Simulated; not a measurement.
# 1T-PbCl2 monolayer in a perpendicular field, part 4 of 4

What dipole does a perpendicular field induce in the 1T-PbCl2 monolayer, and does the gap follow? A positive field points along +c.

Plane-wave DFT, PBE-D4, built-in PAW (the session's first sound run).

So far, gap on the k-mesh (eV): step 2 (relaxing the slab, PBE D4) 3.14; step 8 (single point, field -0.25 V/Å, PBE D4) 3.14; step 10 (field on, atoms free, field 0.1 V/Å, PBE D4) 3.14; step 11 (relaxing in the field, field -0.1 V/Å, PBE D4) 3.14; step 13 (with spin-orbit coupling, k-mesh 12×12×1, PBE spin-orbit) 2.63.

### Step 14. With spin-orbit coupling, k-mesh 12×12×1, field -0.2 V/Å

Level of this step: plane-wave DFT, PBE, fully relativistic PAW with spin-orbit coupling.

The same in a field along the normal.

File input.yaml:

```yaml
crystal:
  lattice:
    - [4.3668468487, 0.0, 0.0]
    - [-2.1834234243, 3.7818003054, 0.0]
    - [0.0, 0.0, 21.0721958269]
  atoms:
    - { symbol: Cl, position: [0.6666666667, 0.3333333333, 0.4271030923] }
    - { symbol: Pb, position: [0.0, 0.0, 0.5] }
    - { symbol: Cl, position: [0.3333333333, 0.6666666667, 0.5728969077] }
kpoints:
  mp_grid: { grid: [12, 12, 1] }
  band_path: { path: [[0, 0, 0], [0.12, 0, 0]], npoints: 24 }
hamiltonian:
  xc: pbe
  pseudopotentials: { kind: paw_fr }
magnetization:
  noncollinear: true
  spin_orbit: true
scf:
  occupations: { method: fermi_dirac, width: 0.05 }
  convergence: { dr2_threshold: 1.0e-09 }
efield:
  axis: 3
  dipole_correction: true
  ramp_position: 0.97
  ramp_width: 0.06
  amplitude: -0.2
output:
  write_potential: true
  write_density: true
  volumetric_format: npy
```

Command:

```
dft run input.yaml --threads 2 --pin off --max-ram 3072MiB --backend cpu --events-out ev --progress --plain --runs-dir out
```

Numbers of over 12 decimals in the logs are rounded to 6 here.

The program printed:

```text
[...]
Crystal: 3 atoms, lattice volume = 347.998 Å³
Basis set: ecut = 420 eV, 6845 PW (Γ)
Bands: 36, of which v1, the nominal top of the filled ones, is band 28 counted from 1 (27 counted from 0)
Symmetry: 6 space group operations + 6 with time reversal
k-points: 19 of 144 (time reversal used)
[...]
k-point 1: bands = [... 24 lower, -5.6803, -5.6638, -5.0907, -5.0812, -1.9125, -1.9076, -0.1563, -0.1359, ... 4 higher]
  k-point 2: bands = [... 24 lower, -5.6644, -5.6509, -4.9370, -4.9289, -1.6489, -1.6400, -0.0823, -0.0482, ... 4 higher]
  k-point 18: bands = [... 24 lower, -5.6856, -5.6654, -4.6668, -4.6642, -0.6924, -0.6913, 0.7601, 0.7627, ... 4 higher]
[key lines of the parts left out:]
SCF converged after 10 iterations
Magnetization: |M| = 0.0000 μB,  M = (+0.0000, +0.0000, +0.0000) μB
Free energy (F): -14107.262576 eV
Fermi energy:    -3.292465 eV
Dipole field:    D = -0.038635 V/Å  (p = -0.074301 e·Å, saw-weighted, corrected)
```

It took 53 s on 2 threads of Arm Neoverse V2, shared host; peak memory 1.2 GiB; 1.7 min of CPU time.

Numbers from this step:

| Quantity | Value |
| --- | --- |
| gap on the k-mesh | 2.632 eV |
| dipole along the normal | -0.07430 e·Å |
| gap along the path | 2.977 eV |
| smallest direct gap along the path | 3.149 eV |
| gap, the smaller of path and mesh | 2.632 eV |

The dipole is -0.0743 e·Å, and the gap 2.632 eV.

### Step 15. The same run with other settings

This step: plane-wave DFT, PBE-D4, built-in PAW.

An input spoilt on purpose, to show how the run answers: it repeats the earlier run at 0.03 V/Å with basis.ENCUT to 400, and scf.max_iter set to 100.

input.yaml, the sections that differ from step 14:

```yaml
kpoints:
  mp_grid: { grid: [18, 18, 1] }
  band_path:
    path: [[0, 0, 0], [0.5, 0, 0], [0.33333333, 0.33333333, 0], [0, 0, 0]]
    npoints: 16
hamiltonian:
  xc: pbe
  dispersion: d4
scf:
  occupations: { method: fermi_dirac, width: 0.05 }
  convergence: { dr2_threshold: 1.0e-10 }
  max_iter: 100
efield:
  axis: 3
  dipole_correction: true
  ramp_position: 0.97
  ramp_width: 0.06
  amplitude: 0.03
basis:
  ENCUT: 400
# crystal, output: as in step 14
# magnetization: removed
```

The program printed:

```text
Error: YAML parse error: error: line 33 column 3: unknown field `ENCUT`, expected one of ecutwfc, ecutrho_ratio, smooth_cutoff_half_width, xc_grid, low_memory, fft_grid_basis, precision, gaussian, splines
  --> <input>:33:3
   |
31 |   volumetric_format: npy
32 | basis:
33 |   ENCUT: 400
   |   ^ unknown field `ENCUT`, expected one of ecutwfc, ecutrho_ratio, smooth_cutoff_half_width, xc_grid, low_memory, fft_grid_basis, precision, gaussian, splines
```

Run time: 0.02 s. Hardware: 2 threads; peak memory 0.023 GiB.

The program refused the input before any cycle.

The program's message: “Error: YAML parse error: error: line 33 column 3: unknown field `ENCUT`, expected one of ecutwfc, ecutrho_ratio, smooth_cutoff_half_width, xc_grid, low_memory, fft_grid_basis, precision, gaussian, spl …”

The fault put into the input: a keyword of another program.

### Step 16. The same run with other settings

Another changed input: it repeats the earlier run at 0.03 V/Å with efield.ramp_width from 0.06 to 0.15 and efield.dipole_correction from true to false.

input.yaml: that of step 15 with these lines changed.

```diff
@@ -20,8 +20,7 @@
   convergence: { dr2_threshold: 1.0e-10 }
-  max_iter: 100
 efield:
   axis: 3
-  dipole_correction: true
+  dipole_correction: false
   ramp_position: 0.97
-  ramp_width: 0.06
+  ramp_width: 0.15
   amplitude: 0.03
@@ -31,3 +30 @@
   volumetric_format: npy
-basis:
-  ENCUT: 400
```

The program printed:

```text
[...]
Crystal: 3 atoms, lattice volume = 347.998 Å³
Basis set: ecut = 420 eV, 6845 PW (Γ)
Bands: 18, of which v1, the nominal top of the filled ones, is band 14 counted from 1 (13 counted from 0)
Symmetry: 6 space group operations
k-points: 37 of 324 (time reversal used)
[...]
SCF iter   1: F=—  HF=-14069.337918 eV  |F-HF|=—  |Δ(HF+E_count)|=         —  Δρ=5.13e-4  dr2=3.71e-3  ethr=1.77e-3  p=-0.000 e·Å  V_vac-E_F(+/−)=6.12/5.61 eV  ⟨swp⟩=8.3  Hψ=4490  notcnv=0
[...]
SCF iter   9: F=-14069.338329 eV  HF=-14069.338329 eV  |F-HF|=3.64e-11  |Δ(HF+E_count)|=  8.86e-10  Δρ=6.58e-8  dr2=1.59e-11  ethr=1.00e-12  p=0.014 e·Å  V_vac-E_F(+/−)=6.07/5.58 eV  ⟨swp⟩=5.2  Hψ=2370  notcnv=0
SCF 1 converged in 9 iterations: F = -14069.338329 eV  dr2 = 1.59e-11
[...]
SCF converged after 9 iterations
Free energy (F): -14069.338329 eV
[...]
Internal energy: -14069.338329 eV  (E = F + TS)
E sigma→0 (E₀):  -14069.338329 eV
Fermi energy:    -3.072832 eV
Dipole field:    D = 0.007108 V/Å  (p = 0.013671 e·Å, saw-weighted)
Work function:   not extracted (applied field tilts the vacuum); planar V_es + V_field profile in the machine report
[...]
--- Band table (eV; the first three rows and the last of 37) ---
  k-point 0: bands = [... 10 lower, -5.8287, -5.8287, -5.7037, -5.2272, -1.5675, 0.1682, 0.1682, 2.1013]
  k-point 1: bands = [... 10 lower, -5.8547, -5.8104, -5.7009, -5.1781, -1.4961, 0.1078, 0.1930, 2.1615]
  k-point 2: bands = [... 10 lower, -5.9335, -5.7804, -5.6958, -5.0727, -1.3057, -0.0200, 0.2626, 2.3067]
  k-point 36: bands = [... 10 lower, -6.7271, -5.7195, -5.7111, -4.7052, 0.3161, 0.3164, 0.5935, 4.0435]
```

Elapsed: 16 s, on 2 threads; peak memory 0.63 GiB; 32 s of CPU time.

```tsv
quantity	this run	earlier run	difference
dipole along the normal (e·Å)	0.01367	0.01105	0.0026
gap along the path (eV)	3.138	3.138	-1.8e-5
smallest direct gap along the path (eV)	3.660	3.660	-1.0e-4
gap on the k-mesh (eV)	3.138	3.138	-1.7e-5
```

With the dipole correction off, the periodic images add a field of their own to the typed one.

What moves beyond 0.01 in its unit (for the dipole 0.5 % and 5e-5 e·Å): dipole along the normal (+0.00262 e·Å).

These numbers are not those of the isolated slab.

### Step 17. Results

| Property | Result |
| --- | --- |
| gap without field | 3.14 eV |
| ionisation energy, upper face | 7.44 eV |
| electron affinity, upper face | 4.30 eV |
| equivalent conductor thickness, atoms held | 4.04 Å |
| equivalent conductor thickness, atoms relaxed | 4.65 Å |

In words: The induced dipole equals that of a perfect conductor 4.04 Å thick, while the outer atoms lie 3.07 Å apart; an out-of-plane ε follows only once a thickness t is chosen, by 1 − 1/ε = 4.04 Å / t. The gap stays within 0.01 eV of 3.14 eV over the fields run, up to 0.25 V/Å in size. Letting the atoms follow the field adds 0.61 Å to the equivalent conductor thickness: the ionic part of the response. Semilocal functionals give gaps that are too small, and excitons are not included. The field series itself is without spin-orbit coupling.

[Logs are printed without paths, hosts, clocks, repeated set-up lines and the standing remarks that a program may print on its own settings, such as how far it seeks lower states.]

[Hosts, paths, dates, database ids (printed as entryN), source tags and the programs' standing remarks are cut or masked in the printed files.]

[Maps of the electrostatic potential energy from the program leave out the sawtooth potential of an applied field or a dipole correction, so their vacuum need not be flat; planar profiles and work functions include it.]
